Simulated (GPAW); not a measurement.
**Co2 on Ir4 111: which magnetic order is lowest**

Does Co2 on Ir4 111 prefer parallel or opposed moments, or none?

Method: PBE; plane waves with GPAW's PAW setups, scalar-relativistic, in GPAW 26.7.0.

### 1. The structure

The cell holds 6 atoms: 4 Ir and 2 Co. Its edges and angles: a = 2.715 Å, b = 2.715 Å, c = 22.369 Å, α = 90.0°, β = 90.0°, γ = 120.0°. ideal sites on the substrate's mesh, layer spacings from atomic volumes, unrelaxed, 12 A of vacuum. Vacuum lies along c.

### 2. Order 1, typed as ferro ++

Parallel moments need no larger cell; this start tests for a ferromagnetic state only.

File order1.py:

```python
import json
import numpy as np
from ase import Atoms
from ase.parallel import paropen, parprint
from gpaw import GPAW

atoms = Atoms(['Ir', 'Ir', 'Ir', 'Ir', 'Co', 'Co'],
    cell=[[2.714583, 0.0, 0.0],
         [-1.357291, 2.350898, 0.0],
         [0.0, 0.0, 22.3695]],
    scaled_positions=[[0.0, 0.0, 0.268223],
         [0.333333, 0.666667, 0.367343],
         [0.666667, 0.333333, 0.466464],
         [0.0, 0.0, 0.565584],
         [0.333333, 0.666667, 0.654022],
         [0.666667, 0.333333, 0.731777]],
    pbc=True,
    magmoms=[0.0, 0.0, 0.0, 0.0, 1.8, 1.8])
atoms.calc = GPAW(mode={'name': 'pw', 'ecut': 450},
    xc='PBE',
    kpts={'size': (18, 18, 1), 'gamma': True},
    occupations={'name': 'fermi-dirac', 'width': 0.05},
    convergence={'density': 1e-05, 'energy': 1e-05},
    maxiter=250,
    mixer={'name': 'pulay', 'beta': 0.03, 'nmaxold': 8, 'weight': 100},
    symmetry={'tolerance': 1e-4},
    txt='order1.txt')
e = atoms.get_potential_energy(force_consistent=True)
res = {'free_energy': e, 'energy_sigma0': atoms.get_potential_energy(), 'fermi_energy': atoms.calc.get_fermi_level()}
res['moments'] = atoms.get_magnetic_moments().tolist()
res['total'] = atoms.get_magnetic_moment()
parprint('site moments (muB):', np.round(res['moments'], 3))
parprint(f"total moment: {res['total']:.3f} muB")
parprint(f'free energy: {e:.6f} eV')
atoms.calc.write('order1.gpw')
with paropen('results.json', 'w') as f:
    json.dump(res, f)
```

Started as:

```sh
$ OMP_NUM_THREADS=1 mpirun -n 4 gpaw python order1.py > order1.log
```

Numbers of over 12 decimals in the logs are rounded to 6 here.

Output:

```text
site moments (muB): [-0.006 -0.004 -0.055  0.069  1.673  1.873]
total moment: 3.477 muB
free energy: -51.565339 eV

--- order1.txt ---
Input parameters:
  mode=PW(ecut=450),
  convergence={'density': 1e-05, 'energy': 1e-05},
  kpts=MonkhorstPack(size=(18, 18, 1), gamma=True),
  maxiter=250,
  mixer=Pulay(name='pulay', nmaxold=8, beta=0.03, weight=100, sigma=0.015, g_ss=None),
  occupations=Occupations(name='fermi-dirac', width=0.05),
  symmetry=Symmetry(tolerance=0.0001),
  xc=XC(name='PBE')

Diagonalizing LCAO Hamiltonian
Converting LCAO to pw mode

           Co

        Co

       Ir

           Ir

        Ir

       Ir

Atoms  # Å, Bohr magnetons
|   | symbol |         x |        y |         z |    initial magnetic moments |
|---|--------|-----------|----------|-----------|-----------------------------|
| 0 |     Ir |  0.000000 | 0.000000 |  6.000014 | ( 0.0000,  0.0000,  0.0000) |
| 1 |     Ir | -0.000001 | 1.567266 |  8.217279 | ( 0.0000,  0.0000,  0.0000) |
| 2 |     Ir |  1.357293 | 0.783632 | 10.434566 | ( 0.0000,  0.0000,  0.0000) |
| 3 |     Ir |  0.000000 | 0.000000 | 12.651831 | ( 0.0000,  0.0000,  0.0000) |
| 4 |     Co | -0.000001 | 1.567266 | 14.630145 | ( 0.0000,  0.0000,  1.8000) |
| 5 |     Co |  1.357293 | 0.783632 | 16.369486 | ( 0.0000,  0.0000,  1.8000) |

Unit cell  # Å
| periodic |         x |        y |         z |   lengths |     angles |
|----------|-----------|----------|-----------|-----------|------------|
|      yes |  2.714583 | 0.000000 |  0.000000 |  2.714583 |  90.000000 |
|      yes | -1.357291 | 2.350898 |  0.000000 |  2.714583 |  90.000000 |
|      yes |  0.000000 | 0.000000 | 22.369500 | 22.369500 | 119.999989 |

Number of symmetries: 6

BZ-sampling:
  Number of BZ points: 324
  Number of IBZ points: 37

  Monkhorst-Pack size: [18, 18, 1]
  Monkhorst-Pack shift: [0.027778, 0.027778, 0.0]

K-points  # in reciprocal-cell coordinates
|     |                                coordinates |     weight |
|-----|--------------------------------------------|------------|
|   0 | ( -0.00000000,  -0.00000000,   0.00000000) | 0.00308642 |
|   1 | (  0.05555556,  -0.00000000,   0.00000000) | 0.01851852 |
|   2 | (  0.11111111,  -0.05555556,   0.00000000) | 0.01851852 |
|   3 | (  0.11111111,  -0.00000000,   0.00000000) | 0.01851852 |
|   4 | (  0.16666667,  -0.05555556,   0.00000000) | 0.03703704 |
|   5 | (  0.16666667,  -0.00000000,   0.00000000) | 0.01851852 |
|   6 | (  0.22222222,  -0.11111111,   0.00000000) | 0.01851852 |
|   7 | (  0.22222222,  -0.05555556,   0.00000000) | 0.03703704 |
|   8 | (  0.22222222,  -0.00000000,   0.00000000) | 0.01851852 |
|   9 | (  0.27777778,  -0.11111111,   0.00000000) | 0.03703704 |
| ... |                                            |            |
|  36 | (  0.50000000,   0.50000000,   0.00000000) | 0.00925926 |

Plane wave coefficients: 3125
Cutoff: 450.000000 eV

Spin-components: 2 (collinear spins)
Bands:           53
Projectors:      36
Spin-degeneracy: 1
Datatype:        complex128

Parallelization:
  kpt:    4
  domain: 1
  band:   1

Density:
  Valence electrons: 78.0
  Components: 2
  Grid points: [ 14  14 112]
  Charge: 0.0  # |e|

Potential:
  Grid points: [ 14  14 112]

species:
  Ir:
    name:    Iridium
    Z:       77.0
    valence: 15
    core:    62
    charge:  0.0  # [|e|]
    compensation charges:
      type: gauss
      rc: 0.40  # [Å]
      lmax: 2
    cutoffs:
      filter: 2.40  # [Å]
      core: 2.36  # [Å]
    projectors
    | kind |    occ | energy [eV] | rcut [Å] |
    |------|--------|-------------|----------|
    |   6s |  2.000 |      -6.307 |    1.296 |
    |   5p |  6.000 |     -54.741 |    1.328 |
    |   6p |  0.000 |      -1.224 |    1.328 |
    |   5d |  7.000 |      -7.169 |    1.286 |
    |    s |        |      20.905 |    1.296 |
    |    d |        |      20.043 |    1.286 |

    Using partial waves for Ir as LCAO basis

  Co:
    name:    Cobalt
    Z:       27.0
    valence: 9
    core:    18
    charge:  0.0  # [|e|]
    compensation charges:
      type: gauss
      rc: 0.32  # [Å]
      lmax: 2
    cutoffs:
      filter: 1.87  # [Å]
      core: 2.55  # [Å]
    projectors
    | kind |    occ | energy [eV] | rcut [Å] |
    |------|--------|-------------|----------|
    |   4s |  2.000 |      -5.469 |    1.005 |
    |   4p |  0.000 |      -1.277 |    1.058 |
    |   3d |  7.000 |      -8.205 |    1.005 |
    |    s |        |      21.742 |    1.005 |
    |    p |        |      25.934 |    1.058 |
    |    d |        |      19.007 |    1.005 |

    Using partial waves for Co as LCAO basis

Reference energy: -2013744.817154  # eV

eigensolver:
  PPCG
  Converge bands: occupied
  niter=2

density mixing:
  Pulay-Mixer
  Linear mixing parameters: 0.03
  Old densities: 8
  Fourier metric: weight=100, sigma=0.015

occupation numbers:
  Fermi-Dirac:
    width: 0.0500  # eV

poisson solver:
  ecut: 3600.000000  # eV

xc functional:
  name: PBE with 2 nearest neighbor stencil

convergence criteria:
- Maximum integral of absolute [dens]ity change: 1e-05 electrons / valence electron
- Maximum [total energy] change in last 3 cyles: 1e-05 eV / valence electron
- Maximum integral of absolute [eigenst]ate change: 4e-08 eV^2 / valence electron
maximum number of iterations: 250

SCF iterations
|iter     |      energy | eigst |  dens |  magmom |
|---------|-------------|-------|-------|---------|
|iter:   1|       0s |  -62.068749 | +0.26 |       |  +3.6029|
|iter:   2|       5s | -114.844038 | -0.23 | -0.77 |  +3.5063|
|iter:   3|      10s |  -53.486920 | -0.84 | -0.53 |  +3.4922|
|iter:   4|      16s |  -52.566307 | -2.39 | -1.11 |  +3.4907|
|iter:   5|      21s |  -51.875950 | -2.42 | -1.22 |  +3.4725|
|iter:   6|      26s |  -52.320373 | -2.60 | -1.35 |  +3.4680|
|iter:   7|      32s |  -51.582756 | -2.15 | -1.25 |  +3.4409|
|iter:   8|      37s |  -51.444042 | -2.41 | -1.43 |  +3.4231|
|iter:   9|      42s |  -51.405581 | -2.26 | -1.54 |  +3.4012|
|iter:  10|      48s |  -51.407642 | -3.28 | -1.66 |  +3.4013|
[... 29 iterations left out ...]
|iter:  40|     198s |  -51.539009c| -7.61c| -4.31 |  +3.4762|
|iter:  41|     201s |  -51.539009c| -8.10c| -4.38 |  +3.4762|
|iter:  42|     203s |  -51.539009c| -8.16c| -4.40 |  +3.4763|
|iter:  43|     206s |  -51.539009c| -8.37c| -4.45 |  +3.4763|
|iter:  44|     208s |  -51.539009c| -8.59c| -4.49 |  +3.4762|
|iter:  45|     211s |  -51.539008c| -8.73c| -4.51 |  +3.4762|
|iter:  46|     213s |  -51.539009c| -8.63c| -4.54 |  +3.4763|
|iter:  47|     216s |  -51.539008c| -7.77c| -4.59 |  +3.4767|
|iter:  48|     218s |  -51.539008c| -8.00c| -4.81 |  +3.4771|
|iter:  49|     221s |  -51.539008c| -8.42c| -5.01c|  +3.4771|

Converged in 49 steps
Energy contributions relative to reference atoms: (reference = -2013744.817154)

Energy contributions:
  Kinetic:          34.353773
  Coulomb:         -30.445222
  Zero:             -0.448370
  External:          0.000000
  Xc:              -54.972858
  Entropy:          -0.052661
  Spinorbit:         0.000000
  ----------------------------
  Free energy:     -51.565339
  Extrapolated:    -51.539008

dipole moment: (-9.776788, -17.104314, 0.089660)  # |e|*Ang

Total magnetic moment: (0.000000, 0.000000, 3.477114)

Local magnetic moments
|        x |        y |         z |
|----------|----------|-----------|
| 0.000000 | 0.000000 | -0.005707 |  # Ir   0
| 0.000000 | 0.000000 | -0.004392 |  # Ir   1
| 0.000000 | 0.000000 | -0.054885 |  # Ir   2
| 0.000000 | 0.000000 |  0.068772 |  # Ir   3
| 0.000000 | 0.000000 |  1.672997 |  # Co   4
| 0.000000 | 0.000000 |  1.873317 |  # Co   5

Fermi level: 5.337
Eigenvalues  # (at kpt = [-0.000, -0.000, 0.000])
| band index |      eig [eV] | occ [0-1] |      eig [eV] | occ [0-1] |
|------------|---------------|-----------|---------------|-----------|
|          0 |       -44.759 |     1.000 |       -44.777 |     1.000 |
|        ... |               |           |               |           |
|         35 |         3.610 |     1.000 |         4.288 |     1.000 |
|         36 |         3.610 |     1.000 |         4.559 |     1.000 |
|         37 |         4.051 |     1.000 |         4.559 |     1.000 |
|         38 |         4.051 |     1.000 |         5.032 |     0.998 |
|         39 |         4.177 |     1.000 |         5.144 |     0.979 |
|         40 |         4.177 |     1.000 |         5.206 |     0.932 |
|         41 |         4.563 |     1.000 |         5.206 |     0.932 |
|         42 |         4.563 |     1.000 |         5.553 |     0.013 |
|         43 |         5.095 |     0.992 |         5.553 |     0.013 |
|         44 |         5.383 |     0.282 |         5.899 |     0.000 |
|         45 |         5.384 |     0.282 |         5.899 |     0.000 |
|         46 |         6.059 |     0.000 |         6.218 |     0.000 |
|         47 |         6.059 |     0.000 |         6.392 |     0.000 |
|         48 |         6.094 |     0.000 |         6.392 |     0.000 |
|         49 |         9.949 |     0.000 |         9.948 |     0.000 |
|         50 |        10.675 |     0.000 |        10.704 |     0.000 |
|        ... |               |           |               |           |
|         52 |        13.931 |     0.000 |        14.041 |     0.000 |

No gap
No difference between direct/indirect transitions
```

Run time: 3.9 min. Hardware: 4 MPI ranks of Arm Neoverse V1, shared host; peak memory 1 GiB.

Spin moment in the augmentation sphere by atom:

| atom | spin moment in the augmentation sphere (μB) |
| --- | --- |
| Ir1 | -0.01 |
| Ir2 | 0.00 |
| Ir3 | -0.05 |
| Ir4 | 0.07 |
| Co5 | 1.67 |
| Co6 | 1.87 |

This step gave:

```yaml
magnetization: 3.477 μB
final_state: ferromagnetic
```

After 49 cycles the largest moment stands at 1.87 μB.

### 3. Order 2, typed as antiferro +-

Another pattern of signs weighs the neighbour shells otherwise.

order2.py is the script of step 2 with these lines changed:

```diff
@@ -17,3 +17,3 @@
     pbc=True,
-    magmoms=[0.0, 0.0, 0.0, 0.0, 1.8, 1.8])
+    magmoms=[0.0, 0.0, 0.0, 0.0, 1.8, -1.8])
 atoms.calc = GPAW(mode={'name': 'pw', 'ecut': 450},
@@ -26,3 +26,3 @@
     symmetry={'tolerance': 1e-4},
-    txt='order1.txt')
+    txt='order2.txt')
 e = atoms.get_potential_energy(force_consistent=True)
@@ -34,3 +34,3 @@
 parprint(f'free energy: {e:.6f} eV')
-atoms.calc.write('order1.gpw')
+atoms.calc.write('order2.gpw')
 with paropen('results.json', 'w') as f:
```

Started as:

```sh
$ OMP_NUM_THREADS=1 mpirun -n 4 gpaw python order2.py > order2.log
```

Output:

```text
gpaw.KohnShamConvergenceError

--- order2.txt ---
Input parameters:
  mode=PW(ecut=450),
  convergence={'density': 1e-05, 'energy': 1e-05},
  kpts=MonkhorstPack(size=(18, 18, 1), gamma=True),
  maxiter=250,
  mixer=Pulay(name='pulay', nmaxold=8, beta=0.03, weight=100, sigma=0.015, g_ss=None),
  occupations=Occupations(name='fermi-dirac', width=0.05),
  symmetry=Symmetry(tolerance=0.0001),
  xc=XC(name='PBE')

Diagonalizing LCAO Hamiltonian
Converting LCAO to pw mode

           Co

        Co

       Ir

           Ir

        Ir

       Ir

Atoms  # Å, Bohr magnetons
|   | symbol |         x |        y |         z |    initial magnetic moments |
|---|--------|-----------|----------|-----------|-----------------------------|
| 0 |     Ir |  0.000000 | 0.000000 |  6.000014 | ( 0.0000,  0.0000,  0.0000) |
| 1 |     Ir | -0.000001 | 1.567266 |  8.217279 | ( 0.0000,  0.0000,  0.0000) |
| 2 |     Ir |  1.357293 | 0.783632 | 10.434566 | ( 0.0000,  0.0000,  0.0000) |
| 3 |     Ir |  0.000000 | 0.000000 | 12.651831 | ( 0.0000,  0.0000,  0.0000) |
| 4 |     Co | -0.000001 | 1.567266 | 14.630145 | ( 0.0000,  0.0000,  1.8000) |
| 5 |     Co |  1.357293 | 0.783632 | 16.369486 | ( 0.0000,  0.0000, -1.8000) |

Number of symmetries: 6

BZ-sampling:
  Number of BZ points: 324
  Number of IBZ points: 37

  Monkhorst-Pack size: [18, 18, 1]
  Monkhorst-Pack shift: [0.027778, 0.027778, 0.0]

Plane wave coefficients: 3125
Cutoff: 450.000000 eV

Spin-components: 2 (collinear spins)
Bands:           51
Projectors:      36
Spin-degeneracy: 1
Datatype:        complex128

Parallelization:
  kpt:    4
  domain: 1
  band:   1

Density:
  Valence electrons: 78.0
  Components: 2
  Grid points: [ 14  14 112]
  Charge: 0.0  # |e|

Potential:
  Grid points: [ 14  14 112]

[... setups left out ...]
Reference energy: -2013744.817154  # eV

convergence criteria:
- Maximum integral of absolute [dens]ity change: 1e-05 electrons / valence electron
- Maximum [total energy] change in last 3 cyles: 1e-05 eV / valence electron
- Maximum integral of absolute [eigenst]ate change: 4e-08 eV^2 / valence electron
maximum number of iterations: 250

SCF iterations
|iter     |      energy | eigst |  dens |  magmom |
|---------|-------------|-------|-------|---------|
|iter:   1|       0s |  -62.107653 | +0.27 |       |  -0.0000|
|iter:   2|       5s | -114.443508 | -0.06 | -0.77 |  +0.0033|
|iter:   3|      10s |  -53.056633 | -0.77 | -0.55 |  +0.0105|
|iter:   4|      15s |  -52.153480 | -2.33 | -1.11 |  +0.0116|
|iter:   5|      20s |  -51.712084 | -2.92 | -1.21 |  +0.0049|
|iter:   6|      25s |  -51.667560 | -3.09 | -1.26 |  -0.0006|
[...]
[... 230 iterations left out ...]
[...]
|iter: 247|    1244s |  -51.157142 | -3.49 | -2.48 |  -1.2619|
|iter: 248|    1249s |  -51.115030 | -2.66 | -2.42 |  -0.6210|
|iter: 249|    1254s |  -51.164394 | -2.57 | -2.39 |  -1.3336|
|iter: 250|    1259s |  -51.162521 | -4.82 | -2.37 |  -1.3125|
```

Elapsed: 21 min, on 4 MPI ranks; peak memory 1 GiB.

No converged result was reached; the numbers in the log don't describe the system.

A smaller mixing step or another start is the usual next try.

### 4. Run 3 (no spin polarisation)

A run without seeds gives the energy of the state without moments.

nospin.py is the script of step 3 with these lines changed:

```diff
@@ -16,4 +16,3 @@
          [0.666667, 0.333333, 0.731777]],
-    pbc=True,
-    magmoms=[0.0, 0.0, 0.0, 0.0, 1.8, -1.8])
+    pbc=True)
 atoms.calc = GPAW(mode={'name': 'pw', 'ecut': 450},
@@ -26,11 +25,7 @@
     symmetry={'tolerance': 1e-4},
-    txt='order2.txt')
+    txt='nospin.txt')
 e = atoms.get_potential_energy(force_consistent=True)
 res = {'free_energy': e, 'energy_sigma0': atoms.get_potential_energy(), 'fermi_energy': atoms.calc.get_fermi_level()}
-res['moments'] = atoms.get_magnetic_moments().tolist()
-res['total'] = atoms.get_magnetic_moment()
-parprint('site moments (muB):', np.round(res['moments'], 3))
-parprint(f"total moment: {res['total']:.3f} muB")
 parprint(f'free energy: {e:.6f} eV')
-atoms.calc.write('order2.gpw')
+atoms.calc.write('nospin.gpw')
 with paropen('results.json', 'w') as f:
```

Started as:

```sh
$ OMP_NUM_THREADS=1 mpirun -n 4 gpaw python nospin.py > nospin.log
```

Output:

```text
free energy: -50.941971 eV

--- nospin.txt ---
Input parameters:
  mode=PW(ecut=450),
  convergence={'density': 1e-05, 'energy': 1e-05},
  kpts=MonkhorstPack(size=(18, 18, 1), gamma=True),
  maxiter=250,
  mixer=Pulay(name='pulay', nmaxold=8, beta=0.03, weight=100, sigma=0.015, g_ss=None),
  occupations=Occupations(name='fermi-dirac', width=0.05),
  symmetry=Symmetry(tolerance=0.0001),
  xc=XC(name='PBE')

[...]
|          0 |       -44.883 |     2.000 |
|        ... |               |           |
|         36 |         4.301 |     2.000 |
|         37 |         4.335 |     2.000 |
|         38 |         4.335 |     2.000 |
|         39 |         4.753 |     2.000 |
[...]
|         47 |         6.025 |     0.000 |
|         48 |         6.274 |     0.000 |
|         49 |        10.006 |     0.000 |
|         50 |        10.702 |     0.000 |

No gap
No difference between direct/indirect transitions

[key lines of the parts left out:]
Free energy:     -50.941971
Converged in 41 steps
dipole moment: (-9.786980, -17.105615, 0.063498)  # |e|*Ang
Fermi level: 5.208
```

It took 1.8 min on 4 MPI ranks; peak memory 0.88 GiB; 7.1 min of CPU time.

Numbers from this step:

```
final state : non-magnetic (no spin polarisation)
```

It lies 312 meV a seeded atom over the first start.

### 5. The states side by side

These are free energies at a smearing of 0.05 eV, so its entropy term is in the differences. They are divided by the number of seeded atoms, so that cells of unlike size compare.

Orders:

| start | final state | typed order kept | energy over the lowest (meV a seeded atom) | largest site moment (μB) | net moment (μB a primitive cell) | mesh matched | CPU time (s) |
| --- | --- | --- | --- | --- | --- | --- | --- |
| ferro ++ | ferromagnetic | yes | 0 | 1.873 | 3.477 | yes | 928.6 |
| no spin polarisation | non-magnetic | - | 311.7 | 0 | 0 | yes | 424.5 |

### 6. Outcome

| Quantity | Value |
| --- | --- |
| lower run | with moments |
| largest site moment | 1.87 μB |
| next state | non-magnetic, 312 meV a seeded atom higher |
| energy gained by spin polarisation | 312 meV a seeded atom |

What this shows: No opposed order could be compared. The parallel start holds moments up to 1.87 μB. 1 start gave no converged result and is missing from the ranking; a lower order may hide there. No antiferromagnetic order was obtained, so the session says nothing on how the moments order.

[Logs and program files are shortened in this print: banners, set-up blocks, solver, clock and traceback lines can be left out without a mark of their own.]

[Logs are printed without paths, hosts, clocks, repeated set-up lines and the standing remarks that a program may print on its own settings, such as how far it seeks lower states.]

[Hosts, paths, dates, database ids (printed as entryN), source tags and the programs' standing remarks are cut or masked in the printed files.]

[Where a cell is said to come from a database of computed structures, the database is the Materials Project.]
